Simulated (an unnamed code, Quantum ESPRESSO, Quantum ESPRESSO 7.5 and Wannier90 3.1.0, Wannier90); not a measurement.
# Ballistic channels from Wannier functions: zigzag graphene ribbon, 4 chains, no spin

How many channels does the wire offer, and does a small Wannier basis get them right? The wire: zigzag graphene ribbon, 4 chains, no spin.

Method: plane-wave DFT, PBE, GBRV ultrasoft pseudopotentials, in Quantum ESPRESSO 7.5 and Wannier90 3.1.0.

### 1. The structure

The cell holds 10 atoms: 2 H and 8 C. Its edges and angles: a = 17.280 Å, b = 9.000 Å, c = 2.460 Å, α = 90.0°, β = 90.0°, γ = 90.0°. It derives from C. Vacuum lies along a and b. The structure's axis is c.

### 2. SCF with pw.x

Input file scf.in:

```
&control
  prefix = 'scf'
  outdir = './out'
  pseudo_dir = './pseudo'
  calculation = 'scf'
  tprnfor = .true.
/
&system
  ibrav = 0
  nat = 10
  ntyp = 2
  ecutwfc = 34
  ecutrho = 170
  occupations = 'smearing'
  smearing = 'mv'
  degauss = 0.005
/
&electrons
  conv_thr = 1e-07
  mixing_beta = 0.4
  electron_maxstep = 120
  mixing_mode = 'local-TF'
/
ATOMIC_SPECIES
  H   1.0080  h_pbe_v1.4.uspp.F.UPF
  C   12.0110  c_pbe_v1.2.uspp.F.UPF
CELL_PARAMETERS angstrom
  17.28000000000000 0.00000000000000 0.00000000000000
  0.00000000000000 9.00000000000000 0.00000000000000
  0.00000000000000 0.00000000000000 2.45951214674781
ATOMIC_POSITIONS crystal
  H   -0.268518519000 0.000000000000 0.000000000000
  C   -0.205439815000 0.000000000000 0.000000000000
  C   -0.041087963000 0.000000000000 0.000000000000
  C   0.041087963000 0.000000000000 0.000000000000
  C   0.205439815000 0.000000000000 0.000000000000
  H   0.268518519000 0.000000000000 0.000000000000
  C   -0.164351852000 0.000000000000 0.499999970200
  C   -0.082175926000 0.000000000000 0.499999970200
  C   0.082175926000 0.000000000000 0.499999970200
  C   0.164351852000 0.000000000000 0.499999970200
K_POINTS automatic
  1 1 28 0 0 0
```

Launch:

```
OMP_NUM_THREADS=1 mpirun -n 2 pw.x -nk 2 -in scf.in > scf.out
```

What it wrote:

```text
Program PWSCF v.7.5 starts
[citation notice left out]

     Parallel version (MPI & OpenMP), running on       2 processor cores
     Number of MPI processes:                 2
     Threads/MPI process:                     1

     MPI processes distributed on     1 nodes
[...]
Current dimensions of program PWSCF are:
     Max number of different atomic species (ntypx) = 10
     Max number of k-points (npk) =  40000
     Max angular momentum in pseudopotentials (lmaxx) =  4
     Message from routine setup:
     using ibrav=0 with symmetry is DISCOURAGED, use correct ibrav instead

     K-points division:     npool     =       2
     Subspace diagonalization in iterative solution of the eigenvalue problem:
     a serial algorithm will be used

     G-vector sticks info
     --------------------
     sticks:   dense  smooth     PW     G-vecs:    dense   smooth      PW
     Sum        7513    6019   1869                96775    69239   11981

     Using Slab Decomposition

     bravais-lattice index     =            0
     lattice parameter (alat)  =      32.6545  a.u.
     unit-cell volume          =    2581.2604 (a.u.)^3
     number of atoms/cell      =           10
     number of atomic types    =            2
     number of electrons       =        34.00
     number of Kohn-Sham states=           21
     kinetic-energy cutoff     =      34.0000  Ry
     charge density cutoff     =     170.0000  Ry
     scf convergence threshold =      1.0E-07
     mixing beta               =       0.4000
     number of iterations used =            8  local-TF  mixing
     Exchange-correlation= SLA  PW   PBE  PBE
                           (   1   4   3   4   0   0   0)

     celldm(1)=  32.654467  celldm(2)=   0.000000  celldm(3)=   0.000000
     celldm(4)=   0.000000  celldm(5)=   0.000000  celldm(6)=   0.000000

     crystal axes: (cart. coord. in units of alat)
               a(1) = (   1.000000   0.000000   0.000000 )
               a(2) = (   0.000000   0.520833   0.000000 )
               a(3) = (   0.000000   0.000000   0.142333 )

     reciprocal axes: (cart. coord. in units 2 pi/alat)
               b(1) = (  1.000000  0.000000  0.000000 )
               b(2) = (  0.000000  1.920000  0.000000 )
               b(3) = (  0.000000  0.000000  7.025784 )

     PseudoPot. # 1 for H  read from file:
     ./pseudo/h_pbe_v1.4.uspp.F.UPF
     Pseudo is Ultrasoft, Zval =  1.0
     Generated by new atomic code, or converted to UPF format
     Using radial grid of  615 points,  2 beta functions with:
                l(1) =   0
                l(2) =   0
     Q(r) pseudized with  8 coefficients,  rinner =    0.700

     PseudoPot. # 2 for C  read from file:
     ./pseudo/c_pbe_v1.2.uspp.F.UPF
     Pseudo is Ultrasoft + core correction, Zval =  4.0
     Generated by new atomic code, or converted to UPF format
     Using radial grid of  721 points,  4 beta functions with:
                l(1) =   0
                l(2) =   0
                l(3) =   1
                l(4) =   1
     Q(r) pseudized with  8 coefficients,  rinner =    1.100   1.100   1.100

     atomic species   valence    mass     pseudopotential
     H                 1.00     1.00800     H ( 1.00)
     C                 4.00    12.01100     C ( 1.00)

      8 Sym. Ops., with inversion, found

   Cartesian axes

     site n.     atom                  positions (alat units)
         1        H      tau(   1) = (  -0.2685185   0.0000000   0.0000000  )
         2        C      tau(   2) = (  -0.2054398   0.0000000   0.0000000  )
         3        C      tau(   3) = (  -0.0410880   0.0000000   0.0000000  )
         4        C      tau(   4) = (   0.0410880   0.0000000   0.0000000  )
         5        C      tau(   5) = (   0.2054398   0.0000000   0.0000000  )
         6        H      tau(   6) = (   0.2685185   0.0000000   0.0000000  )
         7        C      tau(   7) = (  -0.1643519   0.0000000   0.0711664  )
         8        C      tau(   8) = (  -0.0821759   0.0000000   0.0711664  )
         9        C      tau(   9) = (   0.0821759   0.0000000   0.0711664  )
        10        C      tau(  10) = (   0.1643519   0.0000000   0.0711664  )

     number of k points=    15  Marzari-Vanderbilt smearing, width (Ry)=  0.0050
                       cart. coord. in units 2pi/alat
        k(    1) = (   0.0000000   0.0000000   0.0000000), wk =   0.0714286
        k(    2) = (   0.0000000   0.0000000   0.2509208), wk =   0.1428571
        k(    3) = (   0.0000000   0.0000000   0.5018417), wk =   0.1428571
        k(    4) = (   0.0000000   0.0000000   0.7527625), wk =   0.1428571
        k(    5) = (   0.0000000   0.0000000   1.0036834), wk =   0.1428571
        k(    6) = (   0.0000000   0.0000000   1.2546042), wk =   0.1428571
        k(    7) = (   0.0000000   0.0000000   1.5055250), wk =   0.1428571
        k(    8) = (   0.0000000   0.0000000   1.7564459), wk =   0.1428571
        k(    9) = (   0.0000000   0.0000000   2.0073667), wk =   0.1428571
        k(   10) = (   0.0000000   0.0000000   2.2582876), wk =   0.1428571
[...]
k(   15) = (   0.0000000   0.0000000  -3.5128918), wk =   0.0714286

     Dense  grid:    96775 G-vectors     FFT dimensions: ( 135,  72,  20)

     Smooth grid:    69239 G-vectors     FFT dimensions: ( 125,  64,  18)

     Estimated max dynamical RAM per process >     139.56 MB

     Estimated total dynamical RAM >     255.48 MB

     Initial potential from superposition of free atoms

     starting charge      33.9997, renormalised to      34.0000

     negative rho (up, down):  3.241E-05 0.000E+00
     Starting wfcs are   34 randomized atomic wfcs

     total cpu time spent up to now is        1.6 secs

     per-process dynamical memory:    83.2 Mb

     Self-consistent Calculation

     iteration #  1     ecut=    34.00 Ry     beta= 0.40
     Davidson diagonalization with overlap
     ethr =  1.00E-02,  avg # of iterations =  2.3

     total cpu time spent up to now is        4.7 secs

     total energy              =     -94.46883732 Ry
     estimated scf accuracy    <       1.00428143 Ry

     iteration #  2     ecut=    34.00 Ry     beta= 0.40
[...]
total energy              =     -94.15506051 Ry
     estimated scf accuracy    <       0.60729899 Ry

     iteration #  3     ecut=    34.00 Ry     beta= 0.40
[...]
total energy              =     -94.24229234 Ry
     estimated scf accuracy    <       0.07847257 Ry

     iteration #  4     ecut=    34.00 Ry     beta= 0.40
[...]
total energy              =     -94.21303061 Ry
     estimated scf accuracy    <       0.07671395 Ry

     iteration #  5     ecut=    34.00 Ry     beta= 0.40
[...]
total energy              =     -94.21592976 Ry
     estimated scf accuracy    <       0.01811151 Ry

     iteration #  6     ecut=    34.00 Ry     beta= 0.40
[...]
negative rho (up, down):  2.125E-03 0.000E+00

[...]
total energy              =     -94.21580354 Ry
     estimated scf accuracy    <       0.00894170 Ry

     iteration #  7     ecut=    34.00 Ry     beta= 0.40
[...]
negative rho (up, down):  2.520E-02 0.000E+00

[...]
total energy              =     -94.21495690 Ry
     estimated scf accuracy    <       0.00613423 Ry

     iteration #  8     ecut=    34.00 Ry     beta= 0.40
[...]
negative rho (up, down):  2.549E-02 0.000E+00

[...]
total energy              =     -94.21586542 Ry
     estimated scf accuracy    <       0.00118023 Ry

     iteration #  9     ecut=    34.00 Ry     beta= 0.40
[...]
negative rho (up, down):  8.263E-03 0.000E+00

[...]
total energy              =     -94.21544862 Ry
     estimated scf accuracy    <       0.00065129 Ry

     iteration # 10     ecut=    34.00 Ry     beta= 0.40
[...]
negative rho (up, down):  8.165E-03 0.000E+00

[...]
total energy              =     -94.21554206 Ry
     estimated scf accuracy    <       0.00019941 Ry

     iteration # 11     ecut=    34.00 Ry     beta= 0.40
[...]
negative rho (up, down):  1.501E-03 0.000E+00

[...]
total energy              =     -94.21538034 Ry
     estimated scf accuracy    <       0.00010298 Ry

     iteration # 12     ecut=    34.00 Ry     beta= 0.40
[...]
negative rho (up, down):  1.484E-03 0.000E+00

[...]
total energy              =     -94.21540072 Ry
     estimated scf accuracy    <       0.00000905 Ry

     iteration # 13     ecut=    34.00 Ry     beta= 0.40
[...]
negative rho (up, down):  1.273E-03 0.000E+00

[...]
total energy              =     -94.21539213 Ry
     estimated scf accuracy    <       0.00000802 Ry

     iteration # 14     ecut=    34.00 Ry     beta= 0.40
[...]
negative rho (up, down):  6.846E-04 0.000E+00

[...]
total energy              =     -94.21539206 Ry
     estimated scf accuracy    <       0.00001357 Ry

     iteration # 15     ecut=    34.00 Ry     beta= 0.40
[...]
negative rho (up, down):  6.040E-04 0.000E+00

[...]
total energy              =     -94.21539051 Ry
     estimated scf accuracy    <       0.00000351 Ry

     iteration # 16     ecut=    34.00 Ry     beta= 0.40
[...]
negative rho (up, down):  5.875E-04 0.000E+00

[...]
total energy              =     -94.21539180 Ry
     estimated scf accuracy    <       0.00000047 Ry

     iteration # 17     ecut=    34.00 Ry     beta= 0.40
[...]
negative rho (up, down):  5.714E-04 0.000E+00

[...]
End of self-consistent calculation

          k = 0.0000 0.0000 0.0000 (  8683 PWs)   bands (ev):

   -21.0235 -20.1106 -18.7037 -16.9912 -14.0709 -11.7496  -9.2519  -9.0897
    -8.0828  -7.9076  -7.0777  -7.0372  -6.5945  -6.0026  -5.4529  -5.1238
    -4.9718   0.6543   1.1288   1.5708   1.5820

          k = 0.0000 0.0000 0.2509 (  8687 PWs)   bands (ev):

   -21.0009 -20.0882 -18.6818 -16.9705 -14.0523 -11.7349  -9.2460  -9.0626
    -8.0560  -8.0071  -7.2164  -7.0040  -6.5680  -6.1103  -5.4720  -5.2174
    -4.9448   0.6513   1.1575   1.6007   1.6103

          k = 0.0000 0.0000 0.5018 (  8687 PWs)   bands (ev):

   -20.9331 -20.0211 -18.6163 -16.9085 -13.9969 -11.6916  -9.2322  -8.9816
    -8.2904  -7.9760  -7.5211  -7.0048  -6.4886  -6.4078  -5.5412  -5.4846
    -4.8636   0.6395   1.2434   1.6903   1.6948

          k = 0.0000 0.0000 0.7528 (  8683 PWs)   bands (ev):

   -20.8202 -19.9094 -18.5074 -16.8052 -13.9064 -11.6226  -9.2324  -8.8468
    -8.7073  -7.9669  -7.8430  -7.0380  -6.8466  -6.3569  -5.8880  -5.6730
    -4.7288   0.6103   1.3857   1.8396   2.4475

          k = 0.0000 0.0000 1.0037 (  8673 PWs)   bands (ev):

   -20.6623 -19.7533 -18.3551 -16.6608 -13.7842 -11.5349  -9.4291  -9.0474
    -8.6590  -8.5147  -7.6579  -7.3716  -7.1259  -6.3636  -6.1738  -5.8691
    -4.5411   0.5500   1.5835   2.0488   2.4613

          k = 0.0000 0.0000 1.2546 (  8655 PWs)   bands (ev):

   -20.4598 -19.5531 -18.1598 -16.4755 -13.6374 -11.4450  -9.9896  -9.1447
    -9.1130  -8.4188  -7.9032  -7.4218  -7.3780  -6.7682  -6.1272  -5.9410
    -4.3014   0.4407   1.8354   2.3176   2.4084

[...]
the Fermi energy is    -1.8832 ev

!    total energy              =     -94.21539195 Ry
     estimated scf accuracy    <       0.00000010 Ry
     smearing contrib. (-TS)   =      -0.00041482 Ry
     internal energy E=F+TS    =     -94.21497714 Ry

     The total energy is F=E-TS. E is the sum of the following terms:
     one-electron contribution =    -507.58495897 Ry
     hartree contribution      =     259.69235994 Ry
     xc contribution           =     -30.41470167 Ry
     ewald contribution        =     184.09232357 Ry

     convergence has been achieved in  17 iterations

     negative rho (up, down):  5.714E-04 0.000E+00

     Forces acting on atoms (cartesian axes, Ry/au):

     atom    1 type  1   force =    -0.00526328    0.00000000    0.00000000
     atom    2 type  2   force =     0.04374997    0.00000000    0.00000000
     atom    3 type  2   force =    -0.01967472    0.00000000    0.00000000
     atom    4 type  2   force =     0.01967472   -0.00000000    0.00000000
     atom    5 type  2   force =    -0.04374997    0.00000000    0.00000000
     atom    6 type  1   force =     0.00526328    0.00000000    0.00000000
     atom    7 type  2   force =    -0.06889102    0.00000000   -0.00000000
     atom    8 type  2   force =     0.02871179    0.00000000    0.00000000
     atom    9 type  2   force =    -0.02871179    0.00000000    0.00000000
     atom   10 type  2   force =     0.06889102    0.00000000   -0.00000000

     Total force =     0.125692     Total SCF correction =     0.000315

[...]
=------------------------------------------------------------------------------=
   JOB DONE.
=------------------------------------------------------------------------------=
```

It took 49 s on 2 MPI ranks of Arm Neoverse V1, shared host; peak memory 0.31 GiB.

Read from the output:

| Item | Value |
| --- | --- |
| free energy | -1281.8657 eV |
| Fermi energy | -1.883 eV |

The program's own clock; routines nest. Time by routine:

```csv
routine,wall time (s),calls
PWSCF,48.29,1
electrons,46.25,1
c_bands,33.83,17
cegterg,32.72,136
h_psi,25.48,661
fftw,22.48,18128
vloc_psi,20.8,661
sum_band,5.55,17
mix_rho,5.25,17
calbec,3.24,829
ffts,2.84,1677
add_vuspsi,2.34,661
s_psi,2.3,661
h_psi:calbec,2.26,661
```

The run needed 17 iterations to bring the estimated error under 1e-07 Ry; the largest force on any atom, held or free, is 1.77 eV/Å.

### 3. Full uniform mesh without symmetry

Wannier90 needs the states on a whole uniform mesh, listed point by point, without symmetry.

nscf.in, as its differences from the input of step 2:

```diff
@@ -1,7 +1,6 @@
 &control
-  prefix = 'scf'
+  prefix = 'nscf'
   outdir = './out'
   pseudo_dir = './pseudo'
-  calculation = 'scf'
-  tprnfor = .true.
+  calculation = 'nscf'
 /
@@ -16,5 +15,8 @@
   degauss = 0.005
+  nosym = .true.
+  noinv = .true.
+  nbnd = 31
 /
 &electrons
-  conv_thr = 1e-07
+  conv_thr = 1e-09
   mixing_beta = 0.4
@@ -22,2 +24,3 @@
   mixing_mode = 'local-TF'
+  diago_full_acc = .true.
 /
@@ -41,3 +44,17 @@
   C   0.164351852000 0.000000000000 0.499999970200
-K_POINTS automatic
-  1 1 28 0 0 0
+K_POINTS crystal
+14
+  0.0000000000 0.0000000000 0.0000000000 0.0714285714
+  0.0000000000 0.0000000000 0.0714285714 0.0714285714
+  0.0000000000 0.0000000000 0.1428571429 0.0714285714
+  0.0000000000 0.0000000000 0.2142857143 0.0714285714
+  0.0000000000 0.0000000000 0.2857142857 0.0714285714
+  0.0000000000 0.0000000000 0.3571428571 0.0714285714
+  0.0000000000 0.0000000000 0.4285714286 0.0714285714
+  0.0000000000 0.0000000000 0.5000000000 0.0714285714
+  0.0000000000 0.0000000000 0.5714285714 0.0714285714
+  0.0000000000 0.0000000000 0.6428571429 0.0714285714
+  0.0000000000 0.0000000000 0.7142857143 0.0714285714
+  0.0000000000 0.0000000000 0.7857142857 0.0714285714
+  0.0000000000 0.0000000000 0.8571428571 0.0714285714
+  0.0000000000 0.0000000000 0.9285714286 0.0714285714
```

Launch:

```
cp -r out/scf.save out/nscf.save
cp out/scf.xml out/nscf.xml
OMP_NUM_THREADS=1 mpirun -n 2 pw.x -nk 1 -in nscf.in > nscf.out
```

What it wrote:

```text
[banner, memory and clock lines left out]
Program PWSCF v.7.5 starts
[citation notice left out]

[...]
bravais-lattice index     =            0
     lattice parameter (alat)  =      32.6545  a.u.
     unit-cell volume          =    2581.2604 (a.u.)^3
     number of atoms/cell      =           10
     number of atomic types    =            2
     number of electrons       =        34.00
     number of Kohn-Sham states=           31
     kinetic-energy cutoff     =      34.0000  Ry
     charge density cutoff     =     170.0000  Ry
     Exchange-correlation= SLA  PW   PBE  PBE
                           (   1   4   3   4   0   0   0)

[...]
PseudoPot. # 1 for H  read from file:
     ./pseudo/h_pbe_v1.4.uspp.F.UPF
     Pseudo is Ultrasoft, Zval =  1.0
     Generated by new atomic code, or converted to UPF format
     Using radial grid of  615 points,  2 beta functions with:
                l(1) =   0
                l(2) =   0
     Q(r) pseudized with  8 coefficients,  rinner =    0.700

     PseudoPot. # 2 for C  read from file:
     ./pseudo/c_pbe_v1.2.uspp.F.UPF
     Pseudo is Ultrasoft + core correction, Zval =  4.0
     Generated by new atomic code, or converted to UPF format
     Using radial grid of  721 points,  4 beta functions with:
                l(1) =   0
                l(2) =   0
                l(3) =   1
                l(4) =   1
     Q(r) pseudized with  8 coefficients,  rinner =    1.100   1.100   1.100

     atomic species   valence    mass     pseudopotential
     H                 1.00     1.00800     H ( 1.00)
     C                 4.00    12.01100     C ( 1.00)

     No symmetry found

[...]
number of k points=    14  Marzari-Vanderbilt smearing, width (Ry)=  0.0050
[...]
Dense  grid:    96775 G-vectors     FFT dimensions: ( 135,  72,  20)

     Smooth grid:    69239 G-vectors     FFT dimensions: ( 125,  64,  18)

     The potential is recalculated from file :
     ./out/nscf.save/charge-density

     negative rho (up, down):  5.714E-04 0.000E+00
     Starting wfcs are   34 randomized atomic wfcs

     Band Structure Calculation
     Davidson diagonalization with overlap

     ethr =  2.94E-12,  avg # of iterations = 69.1

     End of band structure calculation

          k = 0.0000 0.0000 0.0000 (  8683 PWs)   bands (ev):

   -21.0256 -20.1129 -18.7060 -16.9931 -14.0729 -11.7513  -9.2534  -9.0916
    -8.0849  -7.9097  -7.0802  -7.0389  -6.5966  -6.0051  -5.4550  -5.1259
    -4.9736   0.6525   1.1247   1.5676   1.5781   2.3612   2.5083   2.9406
     3.0106   3.2911   3.6513   3.9286   3.9638   4.7354   4.7420

          k = 0.0000 0.0000 0.5018 (  8687 PWs)   bands (ev):

   -20.9352 -20.0235 -18.6186 -16.9104 -13.9989 -11.6933  -9.2337  -8.9835
    -8.2925  -7.9781  -7.5234  -7.0066  -6.4908  -6.4103  -5.5434  -5.4866
    -4.8654   0.6377   1.2392   1.6871   1.6909   2.4069   2.6211   3.0499
     3.1230   3.4063   3.7736   3.9805   4.0860   4.8330   4.8404

[...]
the Fermi energy is    -1.8784 ev
     (compare with:    -1.8832 eV, computed in scf)

[...]
```

Elapsed: 37 s, on 2 MPI ranks; peak memory 0.14 GiB.

Read from the output:

| Item | Value |
| --- | --- |
| Fermi energy | -1.878 eV |

The program's own clock; routines nest. Time by routine:

| routine | wall time (s) | calls |
| --- | --- | --- |
| PWSCF | 36.6 | 1 |
| electrons | 36.3 | 1 |
| c_bands | 36.3 | 1 |
| cegterg | 35.15 | 54 |
| h_psi | 23.69 | 1035 |
| vloc_psi | 19.66 | 1035 |
| fftw | 18.07 | 26178 |
| add_vuspsi | 1.99 | 1035 |
| h_psi:calbec | 1.97 | 1035 |
| calbec | 1.96 | 1035 |
| s_psi | 1.95 | 1035 |
| cdiaghg | 1.04 | 981 |
| g_psi | 0.21 | 967 |
| init_run | 0.19 | 1 |

(Part 1 of 4 ends here.)

[Logs are printed without paths, hosts, clocks, repeated set-up lines and the standing remarks that a program may print on its own settings, such as how far it seeks lower states.]

[Hosts, paths, dates, database ids (printed as entryN), source tags and the programs' standing remarks are cut or masked in the printed files.]

[Maps of the electrostatic potential energy from the unnamed code leave out the sawtooth potential of an applied field or a dipole correction, so their vacuum need not be flat; planar profiles and work functions include it.]
